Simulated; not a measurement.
# Simulated STM of Au(322), part 2 of 3

What would an STM show on Au(322) at several biases?

Plane-wave DFT, PBE, built-in PAW (the session's first sound run).

So far, work function, upper face (eV): step 2 (relaxation) 5.17.

## (3) Images and spectra

This step: plane-wave DFT, PBE, built-in PAW; Tersoff-Hamann images.

In the Tersoff-Hamann model the current follows the density of the states between the Fermi level and the bias, at the tip's place. That density is a faint tail, so the mesh is dense, empty bands are added and converged tightly, and narrow windows give the spectrum.

File input.yaml:

```yaml
crystal:
  lattice:
    - [2.88499567, 0.0, 0.0]
    - [0.0, 11.89514187, 0.0]
    - [0.0, 0.0, 25.9059081513]
  atoms:
    - { symbol: Au, position: [0.5, 0.38235294, 0.3281104816] }
    - { symbol: Au, position: [0.0, 0.17647059, 0.347209317] }
    - { symbol: Au, position: [0.5, 0.97058824, 0.3663081524] }
    - { symbol: Au, position: [0.0, 0.76470588, 0.3854069877] }
    - { symbol: Au, position: [0.5, 0.55882353, 0.4045058231] }
    - { symbol: Au, position: [0.0, 0.35294118, 0.4236046585] }
    - { symbol: Au, position: [0.5, 0.1457645005, 0.4483542155] }
    - { symbol: Au, position: [0.0, 0.9369085362, 0.4677076144] }
    - { symbol: Au, position: [0.5, 0.7270167082, 0.4857586935] }
    - { symbol: Au, position: [0.0, 0.5184441459, 0.5055434845] }
    - { symbol: Au, position: [0.5, 0.3170519672, 0.5268450366] }
    - { symbol: Au, position: [0.0, 0.1091177738, 0.5470391776] }
    - { symbol: Au, position: [0.5, 0.8999410378, 0.5662235074] }
    - { symbol: Au, position: [0.0, 0.6882112492, 0.5829058331] }
    - { symbol: Au, position: [0.5, 0.4852222702, 0.613357499] }
    - { symbol: Au, position: [0.0, 0.2835764439, 0.6293368421] }
    - { symbol: Au, position: [0.5, 0.0843389499, 0.6489959808] }
    - { symbol: Au, position: [0.0, 0.8860359135, 0.6682599064] }
    - { symbol: Au, position: [0.5, 0.6823050676, 0.6782932622] }
kpoints:
  mp_grid: { grid: [20, 6, 1] }
hamiltonian:
  xc: pbe
scf:
  occupations: { method: fermi_dirac, width: 0.05 }
  convergence: { dr2_threshold: 1.0e-09 }
  n_extra_bands: 36
efield:
  axis: 3
  dipole_correction: true
  ramp_position: 0.97
  ramp_width: 0.06
output:
  band_densities:
    - { e_range: [-0.3, 0] }
    - { e_range: [-1.0, 0] }
    - { e_range: [-2.0, 0] }
    - { e_range: [0, 0.3] }
    - { e_range: [0, 1.0] }
    - { e_range: [0, 2.0] }
    - { e_range: [-2.0, -1.8] }
    - { e_range: [-1.8, -1.6] }
    - { e_range: [-1.6, -1.4] }
    - { e_range: [-1.4, -1.2] }
    - { e_range: [-1.2, -1.0] }
    - { e_range: [-1.0, -0.8] }
    - { e_range: [-0.8, -0.6] }
    - { e_range: [-0.6, -0.4] }
    - { e_range: [-0.4, -0.2] }
    - { e_range: [-0.2, 0.0] }
    - { e_range: [0.0, 0.2] }
    - { e_range: [0.2, 0.4] }
    - { e_range: [0.4, 0.6] }
    - { e_range: [0.6, 0.8] }
    - { e_range: [0.8, 1.0] }
    - { e_range: [1.0, 1.2] }
    - { e_range: [1.2, 1.4] }
    - { e_range: [1.4, 1.6] }
    - { e_range: [1.6, 1.8] }
    - { e_range: [1.8, 2.0] }
  band_residual_tolerance: 0.0001
  dos: { projected: true, e_range: [-5, 4] }
  write_potential: true
  write_density: true
  volumetric_format: npy
```

Launch:

```bash
$ dft run input.yaml --threads 4 --pin off --max-ram 12288MiB --backend cpu --events-out ev --progress --plain --runs-dir out
```

Numbers of over 12 decimals in the logs are rounded to 6 here.

Log:

```text
[...]
Crystal: 19 atoms, lattice volume = 889.024 Å³
Basis set: ecut = 420 eV, 17381 PW (Γ)
Bands: 217, of which v1, the nominal top of the filled ones, is band 181 counted from 1 (180 counted from 0)
Symmetry: 2 space group operations
[...]
k-points: 44 of 120 (time reversal used)
[...]
SCF iter   1: F=—  HF=-249833.986652 eV  |F-HF|=—  |Δ(HF+E_count)|=         —  Δρ=2.66e-3  dr2=1.09e0  ethr=1.77e-3  p=-0.004 e·Å  D=-8.17e-4 V/Å  ΔV_dip=0.02 eV  dr2_dipole=2.65e-3  V_vac-E_F(+/−)=4.73/4.71 eV  ⟨swp⟩=6.9  Hψ=38172  notcnv=0  defer=650
[...]
SCF iter  10: F=-249833.943967 eV  HF=-249833.943967 eV  |F-HF|=4.66e-10  |Δ(HF+E_count)|=   6.81e-9  Δρ=1.49e-7  dr2=1.91e-10  ethr=1.00e-12  p=-0.010 e·Å  D=-2.08e-3 V/Å  ΔV_dip=0.05 eV  dr2_dipole=1.24e-12  V_vac-E_F(+/−)=5.19/5.13 eV  ⟨swp⟩=20.7  Hψ=45583  notcnv=0
SCF 1 converged in 10 iterations: F = -249833.943967 eV  dr2 = 1.91e-10
[...]
SCF converged after 10 iterations
Free energy (F): -249833.943967 eV
[...]
Internal energy: -249833.892406 eV  (E = F + TS)
E sigma→0 (E₀):  -249833.918187 eV
Entropy (-TS):   -0.051562 eV (-2.714 meV/atom)
Fermi energy:    4.157831 eV
Dipole field:    D = -0.002083 V/Å  (p = -0.010236 e·Å, saw-weighted, corrected)
Work function:   Φ+ = 5.1889 eV   Φ− = 5.1349 eV
[...]
--- Band table (eV; the first three rows and the last of 44) ---
  k-point 0: bands = [... 177 lower, 2.4754, 2.7166, 2.7658, 2.8564, 2.9131, 3.2279, 3.7702, 3.8364, ... 32 higher]
  k-point 1: bands = [... 177 lower, 2.4604, 2.5360, 2.7022, 2.8429, 3.1878, 3.3028, 3.5544, 3.6321, ... 32 higher]
  k-point 2: bands = [... 177 lower, 2.4309, 2.6199, 2.6696, 2.7441, 2.8133, 3.2501, 3.4257, 4.1831, ... 32 higher]
  k-point 43: bands = [... 177 lower, 4.8711, 4.8791, 5.6678, 5.8279, 5.8753, 5.9244, 6.0007, 6.0232, ... 32 higher]
--- Band densities, each state counted as filled ---
  window                                       electrons  max residual (eV)  cut levels
  e_range: [-0.3, 0]                            1.933333             3.4e-6           0
  e_range: [-1, 0]                              5.733333             3.4e-6           0
  e_range: [-2, 0]                             26.733333             3.4e-6           0
  e_range: [0, 0.3]                             1.866667             2.4e-5           0
  e_range: [0, 1]                               6.150000             3.2e-5           0
  e_range: [0, 2]                              12.283333             3.2e-5           0
  e_range: [-2, -1.8]                          10.000000             1.4e-6           0
  e_range: [-1.8, -1.6]                         5.716667             1.5e-6           0
  e_range: [-1.6, -1.4]                         2.666667             1.5e-6           0
  e_range: [-1.4, -1.2]                         1.566667             1.1e-6           0
  e_range: [-1.2, -1]                           1.050000             1.7e-6           0
  e_range: [-1, -0.8]                           1.050000             1.9e-6           0
  e_range: [-0.8, -0.6]                         1.233333             1.6e-6           0
  e_range: [-0.6, -0.4]                         0.983333             1.8e-6           0
  e_range: [-0.4, -0.2]                         1.250000             1.9e-6           0
  e_range: [-0.2, 0]                            1.216667             3.4e-6           0
  e_range: [0, 0.2]                             1.316667             1.7e-5           0
  e_range: [0.2, 0.4]                           1.150000             2.4e-5           0
  e_range: [0.4, 0.6]                           0.883333             2.1e-5           0
  e_range: [0.6, 0.8]                           1.750000             3.2e-5           0
  e_range: [0.8, 1]                             1.050000             2.9e-5           0
  e_range: [1, 1.2]                             1.316667             2.4e-5           0
  e_range: [1.2, 1.4]                           1.266667             2.4e-5           0
  e_range: [1.4, 1.6]                           1.000000             3.1e-5           0
  e_range: [1.6, 1.8]                           1.233333             2.9e-5           0
  e_range: [1.8, 2]                             1.316667             2.5e-5           0
```

Elapsed: 3.8 min, on 4 threads of Intel Xeon Platinum 8559C (Emerald Rapids), shared host; peak memory 9.5 GiB.

Numbers from this step:

| Property | Result |
| --- | --- |
| energy at zero smearing | -249833.9182 eV |
| work function, upper face | 5.189 eV |
| work function, lower face | 5.135 eV |
| dipole along the normal | -0.01024 e·Å |
| decay constant at -0.3 V | 1.238 Å⁻¹ |
| decay constant at -1 V | 1.257 Å⁻¹ |
| decay constant at -2 V | 1.301 Å⁻¹ |
| decay constant at +0.3 V | 1.190 Å⁻¹ |
| decay constant at +1 V | 1.154 Å⁻¹ |
| decay constant at +2 V | 1.090 Å⁻¹ |
| step between the vacuum levels | 0.05397 eV |

Tip height over the top atom over a1 and a2. Constant current at the density 4.862e-05 e/Å^3, sample bias +1 V.

Ten even steps from '0' (2.46 Å) to '9' (3.92 Å):
```
66666666666666666666
77777777777777777777
88887777777777777888
88888888888888888888
88888888888888888888
99999999999999999999
99999999999999999999
99999999999999999999
99999999999999999999
99999999999999999999
88888888888888888888
77777777777777777777
55555555555555555555
33333333333333333333
11111111111111111111
00000000000000000000
00000000000000000000
00000000000000000000
11111100000000011111
11111111111111111111
22222222222222222222
33333333333333333333
44444444444444444444
44444444444444444444
55555555555555555555
55555555555555555555
66666666666666666666
```
Columns: a1 from 0 to 0.95; rows upwards: a2 from 0 to 0.975.

Tip height over the top atom over a1 and a2. Constant current at the density 8.169e-06 e/Å^3, sample bias -0.3 V.

Ten even steps from '0' (2.59 Å) to '9' (3.88 Å):
```
77777777777777777777
77777777777777777777
88888888888888888888
88888888888888888888
99999999999999999999
99999999999999999999
99999999999999999999
99999999999999999999
99999999999999999999
99999999999999999999
88888888888888888888
66777777777777777776
55555555555555555555
33333333333333333333
11111111111111111111
00000000000000000000
00000000000000000000
00000000000000000000
00000000000000000000
11111111111111111111
11111111111111111111
22222222222222222222
33333333333333333333
44444444444444444444
55555555555555555555
55555555555555555555
66666666666666666666
```
Columns: a1 from 0 to 0.95; rows upwards: a2 from 0 to 0.975.

Tip height over the top atom over a1 and a2. Constant current at the density 2.319e-05 e/Å^3, sample bias -1 V.

Ten even steps from '0' (2.63 Å) to '9' (3.88 Å):
```
66666666666666666666
77777777777777777777
88888888888888888888
88888888888888888888
99999999999999999999
99999999999999999999
99999999999999999999
99999999999999999999
99999999999999999999
99999999999999999999
88888888888888888888
66677777777777777766
55555555555555555555
33333333333333333333
11111111111111111111
00000000000000000000
00000000000000000000
00000000000000000000
00000000000000000000
11111111111111111111
11111112222222111111
22222222222222222222
33333333333333333333
33333334444444333333
44444444444444444444
55555555555555555555
66666666666666666666
```
Columns: a1 from 0 to 0.95; rows upwards: a2 from 0 to 0.975.

Tip height over the top atom over a1 and a2. Constant current at the density 3.587e-05 e/Å^3, sample bias -2 V.

Ten even steps from '0' (2.56 Å) to '9' (3.89 Å):
```
66666666666666666666
77777777777777777777
88888888777778888888
88888888888888888888
88888888888888888888
99999999999999999999
99999999999999999999
99999999999999999999
99999999999999999999
99999999999999999999
88888888888888888888
77777777777777777777
55555555555555555555
33333333333333333333
11111111111111111111
00000000000000000000
00000000000000000000
00000000000000000000
00000000000000000000
11111111111111111111
11111112222222111111
22222222222222222222
33333333333333333333
33344444444444444433
44444444444444444444
55555555555555555555
66666666666666666666
```
Columns: a1 from 0 to 0.95; rows upwards: a2 from 0 to 0.975.

Density over a1 and a2. Constant height 3.5 Å over the top atom, sample bias -0.3 V.

Ten even steps from '0' (0.10 × 1e-5 e/Å³) to '9' (2.17 × 1e-5 e/Å³):
```
33333333333333333333
44444444444444444444
55555555555555555555
66666666666666666666
77777777777777777777
88888888888888888888
88888999999999998888
88999999999999999998
88888899999999988888
77777777777777777777
55555555555555555555
33333333333333333333
11111222222222221111
00000001111111000000
00000000000000000000
00000000000000000000
00000000000000000000
00000000000000000000
00000000000000000000
00000000000000000000
00000000000000000000
00000000000000000000
00000000000000000000
11111111111111111111
11111111111111111111
22222222222222222222
33333322222222233333
```
Columns: a1 from 0 to 0.95; rows upwards: a2 from 0 to 0.975.

Local density of states 4 A over the top atom against energy, zero at the Fermi level; values in e/(Å³ eV):

```tsv
energy (eV)	mean over the cell	over Au (atom 19)
-1.90	4.0e-6	1.3e-5
-1.70	3.2e-6	1.0e-5
-1.50	2.6e-6	7.2e-6
-1.30	2.8e-6	7.9e-6
-1.10	3.3e-6	8.0e-6
-0.90	5.3e-6	1.2e-5
-0.70	4.2e-6	1.1e-5
-0.50	7.7e-6	1.8e-5
-0.30	6.8e-6	1.7e-5
-0.10	9.2e-6	2.3e-5
0.10	1.1e-5	2.7e-5
0.30	1.6e-5	3.7e-5
0.50	1.3e-5	3.7e-5
0.70	1.9e-5	4.5e-5
0.90	1.9e-5	4.8e-5
1.10	1.1e-5	3.0e-5
1.30	3.6e-5	1.0e-4
1.50	2.1e-5	5.6e-5
1.70	3.0e-5	7.6e-5
1.90	2.5e-5	6.2e-5
```

States from 0 to 1 eV. Planar mean of the window's density against height over the top atom:

```tsv
height over the top atom (Å)	planar mean of the window's density (e/Å³)
1.50	0.00343
1.75	0.00214
2.00	0.00129
2.25	7.7e-4
2.50	4.5e-4
2.75	2.6e-4
3.00	1.5e-4
3.25	8.6e-5
3.50	4.9e-5
3.75	2.7e-5
4.00	1.5e-5
4.25	8.6e-6
4.50	4.8e-6
4.75	2.7e-6
5.00	1.5e-6
5.25	8.3e-7
5.50	4.7e-7
5.75	2.6e-7
6.00	1.5e-7
6.25	8.2e-8
6.50	4.6e-8
6.75	2.6e-8
```

Projected DOS per atom over height of the atomic layer and energy from the Fermi level. Layers: Au Au Au Au Au Au Au Au Au Au Au Au Au2 Au2 Au Au2 from below.

Ten even steps from '0' (0.11 states/eV) to '9' (3.50 states/eV), each cell a mean:
```
0000000000000000
0000000000000000
0000000000000000
0000000000000000
0000000000000000
0000000000000000
0000000000000000
0000000000000000
0000000000000000
0000000000000000
0000000000000000
0000000000000000
0000000000000000
2222211111111222
9766677767677667
9889756546555889
7787644555555778
8687655555555787
7677654455554666
7777767666666776
5655756666666655
3445556676776545
```
Columns: height of the atomic layer (Å) from 8.5 to 17.4 (not evenly spaced); rows upwards: energy from the Fermi level (eV) from -4.97 to 3.92.

Band density in the cb plane at fractional x = 0.500, with atoms of Au within 0.2 Å of it.

Ten steps, logarithmic in the rise over the least value, from '0' (0.00 × 1e-2 Å⁻³) to '9' (4.18 × 1e-2 Å⁻³), each cell a mean:
```
00134677997433444433456654444444432100000000
00124567986433444434568876444555432110000000
00123455665433444435789876444555443210000000
00012344554433344434567755444555443210000000
00012344555433456654445544333444443210000000
00012344555544568876433443323455554311000000
00011234555444689986434443324688665321000000
00001234455444567865334443336898765321000000
00001234455655445543333443334687664321000000
00011234557876433443333344444566543210000000
00112334568975433444333356665544332100000000
01234444567775333444433358876543211000000000
12456665445554333344433468965543110000000000
23566776433443333344444467765432110000000000
24577897533344333456665445555432110000000000
23567886423344333578886544455432110000000000
13455654323344334689976544555443210000000000
12344444333344444567765434555443210000000000
11234455443445655444544334455443211000000000
01234555544557877544444333455554321000000000
01234455444578987544444433578766431100000000
01233444444466765434444433689876532100000000
01123455654344544333444433579966432100000000
01134567986333443333344443357754432100000000
```
Columns run along c (16.0 Å, from fractional 0.25 to 0.87 of the cell), rows up along b (11.9 Å). Atoms in or near the plane, at fractional coordinates: Au at (0.33, 0.38), Au at (0.37, 0.97), Au at (0.40, 0.56), Au at (0.45, 0.15), Au at (0.49, 0.73), Au at (0.53, 0.32), Au at (0.57, 0.90), Au at (0.61, 0.49), Au at (0.65, 0.08), Au at (0.68, 0.68).

Band density in the cb plane at fractional x = 0.500, with atoms of Au within 0.2 Å of it.

Values in units of 1e-2 Å⁻³, 13 rows by 16 columns, each cell a mean:
```
0.1 0.8 3.7 6.7 0.7 0.8 0.6 1.6 3.8 1.1 0.9 0.9 0.3 0.0 0.0 0.0
0.0 0.4 1.4 1.7 0.5 0.7 0.7 2.9 5.9 1.4 0.8 1.0 0.4 0.1 0.0 0.0
0.0 0.2 0.8 1.0 0.6 1.6 2.7 0.9 1.2 0.6 0.5 1.1 0.6 0.1 0.0 0.0
0.0 0.1 0.7 1.0 0.7 3.6 7.3 1.2 0.7 0.5 2.4 5.1 1.7 0.2 0.0 0.0
0.0 0.1 0.5 1.4 1.8 1.3 2.1 0.6 0.7 0.6 3.0 4.7 1.6 0.2 0.0 0.0
0.1 0.2 0.7 3.3 5.8 0.7 0.8 0.6 0.8 2.2 1.4 1.4 0.4 0.1 0.0 0.0
0.3 1.2 1.4 2.1 2.6 0.6 0.8 0.7 1.2 6.7 2.0 0.4 0.1 0.0 0.0 0.0
0.8 3.6 5.5 0.7 0.7 0.5 0.8 1.3 1.1 3.0 1.3 0.3 0.0 0.0 0.0 0.0
0.7 3.2 4.3 0.6 0.7 0.6 3.1 6.9 1.6 0.8 0.9 0.4 0.1 0.0 0.0 0.0
0.3 0.9 0.8 0.4 0.8 0.9 1.9 3.9 1.1 0.8 1.0 0.5 0.1 0.0 0.0 0.0
0.1 0.6 1.0 0.7 2.1 4.9 1.2 0.8 0.6 0.8 1.6 0.9 0.2 0.0 0.0 0.0
0.1 0.5 0.9 0.7 2.3 4.7 1.0 0.7 0.7 1.7 6.7 2.4 0.3 0.0 0.0 0.0
0.1 0.6 2.3 3.2 0.6 0.9 0.5 0.6 0.7 1.0 4.4 1.5 0.3 0.0 0.0 0.0
```
Columns run along c (16.0 Å, from fractional 0.25 to 0.87 of the cell), rows up along b (11.9 Å). Atoms in or near the plane, at fractional coordinates: Au at (0.33, 0.38), Au at (0.37, 0.97), Au at (0.40, 0.56), Au at (0.45, 0.15), Au at (0.49, 0.73), Au at (0.53, 0.32), Au at (0.57, 0.90), Au at (0.61, 0.49), Au at (0.65, 0.08), Au at (0.68, 0.68).

Band density in the cb plane at fractional x = 0.500, with atoms of Au within 0.2 Å of it.

Ten steps, logarithmic in the rise over the least value, from '0' (0.00 Å⁻³) to '9' (0.63 Å⁻³), each cell a mean:
```
00013578998521222212357753223322211000000000
00013467996411222223679985322332221000000000
00012345664211222224799986322333221000000000
00001223332211222323578864212333221100000000
00000122333212346764334432111233322100000000
00000122333222578986322221112466543100000000
00000112233223689997422222136799864210000000
00000012223322478875322222147999875210000000
00000012346664345542112222135898654210000000
00000112468997422222111223333566432100000000
00011123578987422222211357764333211000000000
00122333478875212232211368986422100000000000
01245664335553211222212589976421000000000000
12467897522222111223322478875321000000000000
13578999731222212357764334433211000000000000
12468998631222223579986322222221000000000000
12345664211222223689986322333221000000000000
01223322111122323478864212333221100000000000
00112233221246764334432112233221100000000000
00112233322468987522222112345433210000000000
00112233222489998522222212579765310000000000
00012222222368875322222213689886421000000000
00012235653234543211222213679975321000000000
00012457987412222111223322357753211000000000
```
Columns run along c (16.0 Å, from fractional 0.25 to 0.87 of the cell), rows up along b (11.9 Å). Atoms in or near the plane, at fractional coordinates: Au at (0.33, 0.38), Au at (0.37, 0.97), Au at (0.40, 0.56), Au at (0.45, 0.15), Au at (0.49, 0.73), Au at (0.53, 0.32), Au at (0.57, 0.90), Au at (0.61, 0.49), Au at (0.65, 0.08), Au at (0.68, 0.68).

By hand: a state at energy E under a flat barrier decays with κ = 0.512 √(barrier in eV) Å⁻¹. For the window at +0.3 V the mean barrier is 5.19 − (+0.15) = 5.04 eV, so κ = 1.15 Å⁻¹ for states at the zone centre; the fit gives 1.19 Å⁻¹. It is larger, as for states with momentum along the surface, which decay faster.

Over the biases and setpoints the corrugation runs from 1.3 to 1.5 Å.

(Part 2 of 3 ends here.)

[Logs are printed without paths, hosts, clocks, repeated set-up lines and the standing remarks that a program may print on its own settings, such as how far it seeks lower states.]

[Hosts, paths, dates, database ids (printed as entryN), source tags and the programs' standing remarks are cut or masked in the printed files.]
